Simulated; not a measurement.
Entries from a set of simulations; values are calculated unless marked as measured.

## λ, α²F and ρ(T) of Os-Cu-Os stack of (111) layers

The cell holds 3 atoms: 2 Os and 1 Cu. Cell: a = 2.612 Å, b = 2.612 Å, c = 32.137 Å, α = 90.0°, β = 90.0°, γ = 120.0°. Vacuum lies along c.

```xyz
3
Lattice="2.6116 0.0000 0.0000 -1.3058 2.2617 0.0000 0.0000 0.0000 32.1369" Properties=species:S:1:pos:R:3
Os    0.0000    0.0000    5.3979
Cu    0.0000    1.5078    7.5842
Os    1.3058    0.7539    9.7706
```

```
method                                          : DFT PBE, scalar-relativistic, plane waves, PAW; PAW set soft_1
program                                         : unnamed code
settings of one run                             : cutoff 420 eV, 18×18×1 k-mesh, Methfessel-Paxton occupations, smearing width 0.2 eV, 24×24×1 scattering mesh, 6×6×1 q-mesh, PAW set soft 1
cost                                            : 10 runs, 29 min in all on 8 threads of Arm Neoverse V1, shared host (the runs of this entry)
notes                                           : In doubt: the program doubts the meshes or the phonons of the coupling sums (in some of the runs), which bears on λ, Tc and transport values. Values taken over the cell’s volume include its vacuum. The program’s warnings: symmetry narrowed by fft grid. No spin–orbit coupling, which matters for Os. The structure is a hand-built model. The imaginary mode of the coarsest meshes is gone at the same wavevector on the finer ones. By the run’s own test, which takes the component that moves most, the resistivity at 300 K moves by 8 % between its two finest scattering meshes, so it is not converged. In the run quoted no mode is imaginary at the wavevectors of the 6×6×1 mesh; another run of the session found or stopped at an imaginary mode. Only scattering by harmonic phonons counts; impurities, grain boundaries and thermal expansion are left out. The structure was built by hand as an ordered model, and its stability against other phases was not tested.
run                                             : PBE, q 6×6×1, k 18×18×1, scattering 24×24×1
coupling constant λ                             : 1.03
log mean phonon energy ħω_log                   : 9.04 meV
states at the Fermi level                       : 2.10 states/eV/spin/cell
sheet resistance at 300 K                       : 186 Ω per square
change between its two finest scattering meshes : λ 6 %, resistivity at 300 K 8 %
time of that run                                : 18 min
```

On the last rung that gave a resistivity at the base settings (q 6×6×1, k 18×18×1, scattering 24×24×1), Os-Cu-Os stack of (111) layers has λ = 1.0 and a phonon-limited sheet resistance of 186 Ω per square at 300 K.

[Logs are printed without paths, hosts, clocks, repeated set-up lines and the standing remarks that a program may print on its own settings, such as how far it seeks lower states.]

[Hosts, paths, dates, database ids (printed as entryN), source tags and the programs' standing remarks are cut or masked in the printed files.]
